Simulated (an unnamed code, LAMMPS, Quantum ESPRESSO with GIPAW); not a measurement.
# From 11B NMR to local structure in B8Li6O15

The model is a borate glass of 29 atoms, B8Li6O15, relaxed by DFT. Its 11B parameters were calculated by GIPAW (PBE, shifts against BF3·OEt2), field gradients by PAW.

Simulated spectrum: 11B fast MAS, 9.4 T (128.4 MHz), central transition to second order, lines broadened by 0.6 ppm; rigid lattice, with dipolar and J couplings and satellite transitions left out.

δ (ppm), intensity and a bar:
```
     21.2       0.00 
     20.1       0.00 
     19.0       0.00 
     17.9       0.00 
     16.8       0.03 #
     15.7       0.03 #
     14.6       0.04 #
     13.5       0.07 ##
     12.4       0.11 ###
     11.3       0.14 ####
     10.2       0.22 ######
      9.1       0.29 #########
      8.0       0.33 ##########
      6.9       0.34 ##########
      5.8       0.47 ##############
      5.7       0.47 ##############
      4.7       0.42 #############
      3.6       0.44 #############
      2.5       0.51 ###############
      1.4       0.49 ###############
      0.3       0.54 ################
     -0.2       0.61 ##################
     -0.8       0.51 ###############
     -1.9       0.38 ###########
     -3.0       0.85 ##########################
     -3.3       1.00 ##############################
     -4.1       0.36 ###########
     -5.2       0.10 ###
     -6.3       0.06 ##
     -7.4       0.05 #
     -8.5       0.04 #
     -9.6       0.02 
    -10.7       0.01 
    -11.8       0.01 
    -13.0       0.01 
    -14.1       0.00 
    -15.2       0.00 
    -16.3       0.00 
    -17.3       0.00
```

Well-separated maxima, weaker and overlapping ones left out (ppm: height): 5.7: 0.47, -0.2: 0.61, -3.3: 1.00.

```csv
line,δ_iso (ppm),span on the shift scale (ppm),|C_Q| (MHz),η_Q
1,17.8,67.7,2.37,0.71
2,14.6,20.7,2.70,0.32
3,14.5,63.6,2.35,0.70
4,12.2,25.6,2.19,0.33
5,10.2,73.4,2.29,0.75
6,8.1,14.7,2.13,0.14
7,3.8,28.3,1.37,0.96
8,-2.6,18.8,0.61,0.98
```

Which structural unit stands behind each line?

In the model: B[3]: lines 1, 2, 3, 4, 5, 6; B[4]: lines 7, 8. The classes stand apart in shift or in quadrupolar coupling.

```csv
atom,surroundings,further,mean bond (Å),bridge angle (°),δ_iso (ppm)
B3,B[3],next 2 B,1.392,128,17.8
B1,B[3],next 3 B,1.388,133,14.6
B7,B[3],next 2 B,1.389,141,14.5
B5,B[3],next 3 B,1.383,132,12.2
B8,B[3],next 2 B,1.392,153,10.2
B6,B[3],next 3 B,1.379,154,8.1
B4,B[4],next 3 B,1.504,126,3.8
B2,B[4],next 4 B,1.494,134,-2.6
```

Higher coordination shields B: the mean shift drops by 12 ppm for each further neighbour. Planar BO3 has the far larger coupling (P_Q 2.4 against 1.1 MHz), which broadens its line and pulls it towards the narrow BO4 line, the more so the weaker the magnet. Over the 6 sites of class B[3], δ_iso falls with the mean bridging angle, by 0.27 ppm for each degree (correlation -0.85; few points, so a rough guide). The shares of structural units belong to this one small cell, cooled at 100 K/ps, and are not those of a real glass; strain and the lack of motion tend to raise C_Q of tetrahedral and modifier sites. Four-coordinate boron with a non-bridging oxygen, which this model holds, is rare in real glasses and comes from the quench potential. The cell's shape was held, which leaves principal stresses that differ by up to 7.4 GPa. The response used a single k-point, (¼, ¼, ¼). In tests on three oxide cells of about 25 atoms that left errors of 1 to 3.5 ppm on Si and Al, under 1 ppm on B, Li and H and 5 to 12 ppm on O (r.m.s., against a shifted 2×2×2 mesh); other nuclei were not tested. Spans missed by up to 10 ppm on Si and Al and by tens of ppm on O, so none are given for anions. The reference line of 11B has a scatter of 0.18 ppm.

Measured cost of this study's runs, whether or not they are used above (PBE, Li6B8O15, 29 atoms), on shared hosts:

| program | run | k-mesh | cutoff | hardware | wall time |
| --- | --- | --- | --- | --- | --- |
| unnamed code | SCF and fields at the nuclei | 2×2×2 | 420 eV | 2 threads of Intel Xeon at 2.30GHz | 8 s |

Each time is that of one step. Some steps read the files of earlier runs, which need not all be listed here.

[Logs are printed without paths, hosts, clocks, repeated set-up lines and the standing remarks that a program may print on its own settings, such as how far it seeks lower states.]

[Hosts, paths, dates, database ids (printed as entryN), source tags and the programs' standing remarks are cut or masked in the printed files.]

[Where a shifted k mesh is named, it is that of the shielding runs; field gradients and relaxations by the unnamed code can have run on the unshifted mesh.]

[This study's Quantum ESPRESSO runs used a patched development version (8.0dev).]
